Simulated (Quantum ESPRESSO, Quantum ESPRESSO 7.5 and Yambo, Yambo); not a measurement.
## How the form of the self-energy moves the gap of CaO (honeycomb monolayer)

Wanted: the gap of CaO (honeycomb monolayer) under several approximations, with cost.

Calculated with Quantum ESPRESSO 7.5 and Yambo 5.3.0; PBE and many-body steps on it, plane waves.

## (1) The starting structure

The cell holds 2 atoms: 1 Ca and 1 O. Cell: a = 3.770 Å, b = 3.770 Å, c = 14.000 Å, α = 90.0°, β = 90.0°, γ = 120.0°. Vacuum lies along c.

The structure was relaxed with PBE. The runs that relaxed it are not among those shown.

## (2) Empty states on the mesh, 6×6×1 mesh, 459 bands

This step: Quantum ESPRESSO 7.5; DFT, PBE, plane waves, norm-conserving pseudopotentials.

The sums over transitions need many empty states on a uniform mesh; this step solves for them.

pw.in reads:

```
&control
  calculation = 'nscf'
  prefix = 'x'
  outdir = 'o'
  pseudo_dir = 'pseudo'
/
&system
  ibrav = 0
  nat = 2
  ntyp = 2
  ecutwfc = 72.0
  nbnd = 459
  force_symmorphic = .true.
/
&electrons
  conv_thr = 1e-9
  electron_maxstep = 80
  diago_full_acc = .true.
  diago_thr_init = 5e-6
/
ATOMIC_SPECIES
  Ca 40.078 Ca.upf
  O 15.999 O.upf
CELL_PARAMETERS angstrom
  3.7696741072 -0.0000000003 0.0000000000
  -1.8848370533 3.2646335410 0.0000000000
  0.0000000000 0.0000000000 14.0000000000
ATOMIC_POSITIONS crystal
  Ca 0.3333333333 0.6666666667 0.4999450504
  O 0.6666666667 0.3333333333 0.5000549496
K_POINTS automatic
  6 6 1 0 0 0
```

On the command line:

```
> OMP_NUM_THREADS=1 mpirun -n 4 pw.x -nk 4 -in pw.in > pw.out
```

What it wrote:

```text
Program PWSCF v.7.5 starts

     This program is part of the open-source Quantum ESPRESSO suite
     for quantum simulation of materials; please cite
         "P. Giannozzi et al., J. Phys.:Condens. Matter 21 395502 (2009);
         "P. Giannozzi et al., J. Phys.:Condens. Matter 29 465901 (2017);
         "P. Giannozzi et al., J. Chem. Phys. 152 154105 (2020);
     in publications or presentations arising from this work. More details at

     Atomic positions and unit cell read from directory:
     o/x.save/

     Message from routine setup:
[...]
k = 0.0000 0.3849 0.0000 ( 11982 PWs)   bands (ev):

[...]
29.1454  29.1953  29.4399  30.1828  30.3375  30.4563  30.4761  30.7088
     [... 46 further rows ...]
   106.6066 106.6571 106.7975 107.1056 107.1304 107.3246 107.3262 107.5078
   107.6797 107.7537 108.1115

          k =-0.0000-0.5774 0.0000 ( 11970 PWs)   bands (ev):

     [... further k-points ...]

     highest occupied, lowest unoccupied level (ev):    -2.3760    0.1945

     XML data file, pseudopotentials, collected wavefunctions

=------------------------------------------------------------------------------=
   JOB DONE.
=------------------------------------------------------------------------------=
```

It took 3.1 min on 4 MPI ranks of Arm Neoverse V1, shared host; peak memory 2.1 GiB; 12 min of CPU time.

Numbers from this step:

| Item | Value |
| --- | --- |
| gap | 2.570 eV |
| k of the valence top | 0, -0.5, 0 |
| k of the conduction bottom | 0, 0, 0 |
| least direct gap | 2.985 eV |
| k points computed | 7 |
| lowest point of the top converged band, above the valence top | 107.9878 eV |

On this mesh the gap is 2.570 eV.

The density comes from a self-consistent run that is not shown.

## (3) Conversion and set-up

This step: Yambo 5.3.0; conversion and set-up on PBE, plane waves, norm-conserving pseudopotentials.

The states are converted to the many-body program's format and the q mesh is built.

On the command line:

```
> (cd o/x.save; p2y > p2y.log; mv SAVE ../..); yambo > setup.log
```

What it wrote:

```text
 Yambo, version 5.3.0

 [02] CORE Variables Setup
 =========================

  [02.01] Unit cells
  ==================

  Cell kind             :  HCP
  Atoms in the cell     :  Ca  O
  number of Ca atoms    :  1
  number of O  atoms    :  1

  List of atomic masses
  Mass of Ca    :  40.07800
  Mass of O     :  15.99900

  List of atomic coordinates    : [cc]
  Ca1       :  0.21763E-10   4.1128       13.227      order 1
  O1       :   3.56183   2.05642  13.22954  order 2

  Alat factors          :   7.12365   6.16926  26.45617 [a.u.]
[...]
BZ  Q-points                                      :   36

 K/Q-points units:
 rlu = crystal or reduced units; cc = cartesian coordinates; iku = interal k-units

 Q [1]          [rlu]:  0.000000  0.000000  0.000000
 Q [2]          [rlu]:  0.19205E-17  0.16667       0.0000
 Q [3]          [rlu]:  0.38411E-17  0.33333       0.0000
 Q [4]          [rlu]: -0.57616E-17 -0.50000       0.0000
 Q [5]          [rlu]:  0.166667  0.166667  0.000000
 Q [6]          [rlu]:  0.166667  0.333333  0.000000
 Q [7]          [rlu]:  0.333333  0.333333  0.000000

  [03.01] X indexes
  =================

   [03.01.01] Sigma indexes
   ========================

 [06] Game Over & Game summary
```

## (4) G0W0, Godby-Needs plasmon pole

G0W0 replaces the xc potential by the self-energy, built once from these orbitals. Only a window of levels is corrected, while the sums run over the empty bands that the input names.

This step: G0W0 on PBE, plane waves, norm-conserving pseudopotentials.

gw2.in reads:

```
HF_and_locXC
gw0
dyson
ppa
em1d
rim_cut
rim_w
RandQpts= 3000000
RandGvec= 100 RL
CUTGeo= "slab z"
RandGvecW= 9 RL
EXXRLvcs= 72 Ry
VXCRLvcs= 288 Ry
Chimod= "HARTREE"
% BndsRnXp
 1 | 217 |
%
NGsBlkXp= 13 Ry
% LongDrXp
 1 | 1 | 0 |
%
% GbndRnge
 1 | 217 |
%
DysSolver= "n"
ExtendOut
PPAPntXp= 27.21138 eV
% QPkrange
 4 | 4 | 7 | 10 |
 1 | 1 | 7 | 10 |
%
```

On the command line:

```
> OMP_NUM_THREADS=1 mpirun -n 4 yambo -F gw2.in -J gw2 -C gw2 > gw2.log
```

What it wrote:

```text
 Yambo, version 5.3.0

 [02] CORE Variables Setup
 =========================

  [... cell, symmetries and grids as in the set-up ...]

  [02.05] Energies & Occupations
  ==============================

  [X] === General ===
  [X] Electronic Temperature                        :  0.000000  0.000000 [eV K]
  [X] Bosonic    Temperature                        :  0.000000  0.000000 [eV K]
  [X] Finite Temperature mode                       : no
  [X] El. density                                   :  0.92865E+23 [cm-3]
  [X] Fermi Level                                   : -2.375953 [eV]

  [X] === Gaps and Widths ===
  [X] Conduction Band Min                           :  2.570495 [eV]
  [X] Valence Band Max                              :  0.000000 [eV]
  [X] Filled Bands                                  :   8
  [X] Empty Bands                                   :     9   459
  [X] Direct Gap                                    :  2.985018 [eV]
  [X] Direct Gap localized at k                     :  1
  [X] Indirect Gap                                  :  2.570495 [eV]
  [X] Indirect Gap between kpts                     :   4   1
  [X] Last valence band width                       :  0.429781 [eV]
  [X] 1st conduction band width                     :  2.696755 [eV]

 [03] Transferred momenta grid and indexing
 ==========================================

 IBZ Q-points                                      :   7
 BZ  Q-points                                      :   36

 K/Q-points units:
 rlu = crystal or reduced units; cc = cartesian coordinates; iku = interal k-units

 Q [1]          [rlu]:  0.000000  0.000000  0.000000
 Q [2]          [rlu]:  0.19205E-17  0.16667       0.0000
 Q [3]          [rlu]:  0.38411E-17  0.33333       0.0000
 Q [4]          [rlu]: -0.57616E-17 -0.50000       0.0000
 Q [5]          [rlu]:  0.166667  0.166667  0.000000
 Q [6]          [rlu]:  0.166667  0.333333  0.000000
 Q [7]          [rlu]:  0.333333  0.333333  0.000000

 [04] Coloumb potential Random Integration (RIM)
 ===============================================

 Performing RIM of v_slab

  [04.01] RIM initialization
  ==========================

  * Diagonal components only detected *

  8 x (sBL volume)        :  0.047409 [a.u.]
  sBZ random points       :  3000000
  Points outside the sBZ  :  24001124
  RL volume               :  0.213342 [a.u.]
  Integrated volume       :  0.213332 [a.u.]

  [04.02] RIM integrals
  =====================

  Gamma point sphere radius             :  0.039857 [a.u.]
  Points outside the sphere             :  2398760
  [Int_sBZ(q=0) 1/q^2]*(Vol_sBZ)^(-1/3) =:  7.457720
                                 should be <:  7.795600

  Summary of Coulomb integrals for non-metallic bands |Q|[au] RIM/Bare

  Q [1] 0.100000E-4 0.956658 * Q [2] 0.169744 0.983619
  Q [5] 0.294006 1.020079 * Q [3] 0.339489 1.020790
  Q [6] 0.449101 1.016696 * Q [4] 0.509233 1.014242
  Q [7] 0.588012 1.011019
  Non-periodic chartesian directions : none
  Optical renormalization            :  26.45617 [au]
  Polarizability dimension           : length

 [05] Coloumb potential CutOffslab
 =================================

 Cut directionsZ
 Slab Cutoff:Z
 Symmetry test passed : yes

 [06] Dipoles
 ============

  [06.01] Setup: observables and procedures
  =========================================

 [07] Dynamic Dielectric Matrix (PPA)
 ====================================

 [WR./gw2//ndb.pp]---------------------------------------------------------------
  Brillouin Zone Q/K grids (IBZ/BZ)                :    7   36    7   36
  RL vectors                                       :  14579 [WF]
  Coulomb cutoff potential                         : slab z
  Electronic Temperature                           :  0.000000 [K]
  Bosonic    Temperature                           :  0.000000 [K]
  PPA    diel. fun.  energies                      : Perdew, Burke & Ernzerhof(X)+Perdew, Burke & Ernzerhof(C)
  wavefunctions                                    : Perdew, Burke & Ernzerhof(X)+Perdew, Burke & Ernzerhof(C)
[...]
X poles                                          :  100.0000 [o/o]
  RL vectors in the sum                            :  14579
  [r,Vnl] included                                 : yes
  Field direction                                  :  0.707107E-5  0.707107E-5   0.00000
  BZ energy Double Grid                            : no
  BZ energy DbGd points                            : 0
  BZ Q point size factor                           : -1.000000
  X Optical Averaged directions                    : none

 [08] Local Exchange-Correlation + Non-Local Fock
 ================================================

 [VXC] Plane waves :   95969
 [EXS] Plane waves :  12035

 QP @ state[ 1 ] K range:  1  1
 QP @ state[ 1 ] b range:   7  10
 QP @ state[ 2 ] K range:   4   4
 QP @ state[ 2 ] b range:   7  10

 [xc] Functional : Perdew, Burke & Ernzerhof(X)+Perdew, Burke & Ernzerhof(C)
 [xc] LIBXC used to calculate xc functional
  PP Number of Atomic Species                      :  2
  NLCC RL compoments                               :   95969
  PP Number of Atomic Species                      :  2
  NLCC RL compoments                               :   95969

 [xc] E_xc :  -8.715944 [Ha]
      E_xc :  -17.43189 [Ry]

  Local XC kind (lXC) : Perdew, Burke & Ernzerhof(X)+Perdew, Burke & Ernzerhof(C)
  Non-Local XC kind (nlXC) : Hartree-Fock

  Corrections @ K [1] :  [eV]
 <7|nlXC|7> = -23.45888  0.75211E-17 <7|lXC|7> = -18.01763 -0.37763E-15
 <8|nlXC|8> = -20.90460 -0.11273E-16 <8|lXC|8> = -15.80511  0.18882E-15
 <9|nlXC|9> = -1.643512 -0.35202E-18 <9|lXC|9> = -4.277265  0.000000
 <10|nlXC|10> = -1.985724  0.90439E-18 <10|lXC|10> = -3.655656 -0.94408E-16

  Corrections @ K [4] :  [eV]
 <7|nlXC|7> = -21.63428 -0.13638E-16 <7|lXC|7> = -16.55671  0.18882E-15
 <8|nlXC|8> = -24.49233  0.40303E-17 <8|lXC|8> = -19.09007  0.18882E-15
 <9|nlXC|9> = -3.742871 -0.35036E-18 <9|lXC|9> = -8.189137 -0.47204E-16
 <10|nlXC|10> = -3.678272 -0.47492E-19 <10|lXC|10> = -7.611162 -0.94408E-16

 [09] Dyson equation: Newton solver
 ==================================

  [09.01] RIM-W interpolation
  ===========================

  [WARNING] RIM-W works only for 2D semiconductors with slab cutoff
  Found compatible q grid: 2D
  q_min[ 1 ]:  0.16667      0.49006E-11   0.0000     [rlu]
   0.166667  0.083333  0.000000 [iku]
  q_min[ 2 ]:  0.19205E-17  0.16667       0.0000     [rlu]
   0.15316E-10  0.16667       0.0000     [iku]
  G-vectors :   9
  G-vectors loaded:   61
  Number of interpolated frequencies:  2

  Evaluating coefficients q = 0
  Evaluating coefficients q = 0

  [09.02] RIM-W integrals
  =======================

  8 x (sBL volume)        :  0.047409 [a.u.]
  sBZ random points       :  3000000
  Points outside the sBZ  :  24001124
  RL volume               :  0.213342 [a.u.]
  Integrated volume       :  0.213332 [a.u.]

  [09.03] RIM integrals
  =====================

  Comparison between head Wc = W - v averages: < Wc > [au] RIM-W/RIM

   < -Wc [Q = 1] > 0.933120E-2 0.439291E-5 * < -Wc [Q = 2] > 0.002499 0.002396
   < -Wc [Q = 3] > 0.507950E-3 0.499397E-3 * < -Wc [Q = 4] > 0.173427E-3 0.171527E-3
   < -Wc [Q = 5] > 0.726787E-3 0.712812E-3 * < -Wc [Q = 6] > 0.245997E-3 0.243355E-3
   < -Wc [Q = 7] > 0.117008E-3 0.116256E-3

  Comparison between head Wc = W - v averages: < Wc > [au] RIM-W/RIM

   < -Wc [G = 1,G`=0] > 0.933120E-2 0.439291E-5 * < -Wc [G = 2,G`=0] >-0.001079 0.000000
   < -Wc [G = 3,G`=0] >-0.001079 0.000000 * < -Wc [G = 4,G`=0] > 0.826858E-4  0.00000
   < -Wc [G = 5,G`=0] > 0.826858E-4  0.00000 * < -Wc [G = 6,G`=0] >-0.529066E-4  0.00000
   < -Wc [G = 7,G`=0] >-0.529066E-4  0.00000 * < -Wc [G = 8,G`=0] > 0.666061E-5  0.00000
   < -Wc [G = 9,G`=0] > 0.666061E-5  0.00000

 [10] G0W0 (W PPA)
 =================

 [  GW  ] Bands range     :    1  217
 [GW/PPA] G damping       :  0.100000 [eV]

 QP @ state[ 1 ] K range:  1  1
 QP @ state[ 1 ] b range:   7  10
 QP @ state[ 2 ] K range:   4   4
 QP @ state[ 2 ] b range:   7  10

  Sc/G bands                                       :    1  217
  Sc/G damping                                     :  0.100000 ev
  Sc bands terminator                              : no
  Sx RL components                                 :  12035

  QP @ state[ 1 ] K range                          :  1  1
  QP @ state[ 1 ] b range                          :   7  10
  QP @ state[ 2 ] K range                          :   4   4
  QP @ state[ 2 ] b range                          :   7  10
  GF energies kind                                 : Perdew, Burke & Ernzerhof(X)+Perdew, Burke & Ernzerhof(C)
  GF WF`s kind                                     : Perdew, Burke & Ernzerhof(X)+Perdew, Burke & Ernzerhof(C)
  Xs energies kind                                 : Perdew, Burke & Ernzerhof(X)+Perdew, Burke & Ernzerhof(C)
  Xs WF`s kind                                     : Perdew, Burke & Ernzerhof(X)+Perdew, Burke & Ernzerhof(C)

 [14] Game Over & Game summary
```

This step gave:

- G0W0 gap on the points computed: 4.925 eV
- starting gap on the mesh: 2.570 eV
- k of the valence top: 0, -0.5, 0
- k of the conduction bottom: 0, 0, 0
- least direct G0W0 gap on the computed points: 5.674 eV
- Z at the valence top: 0.7885
- Z at the conduction bottom: 0.9126

The gap on the mesh goes from 2.57 eV to 4.93 eV, a correction of +2.35 eV.

[end of part 1 of 2]

[Paths, hosts, dates, memory and timing lines, banners, echoed tables and standing remarks are left out of the program output.]

[Logs are printed without paths, hosts, clocks, repeated set-up lines and the standing remarks that a program may print on its own settings, such as how far it seeks lower states.]

[Runs of the session that timed out or met a known fault of the program may be left out.]

[Hosts, paths, dates, database ids (printed as entryN), source tags and the programs' standing remarks are cut or masked in the printed files.]
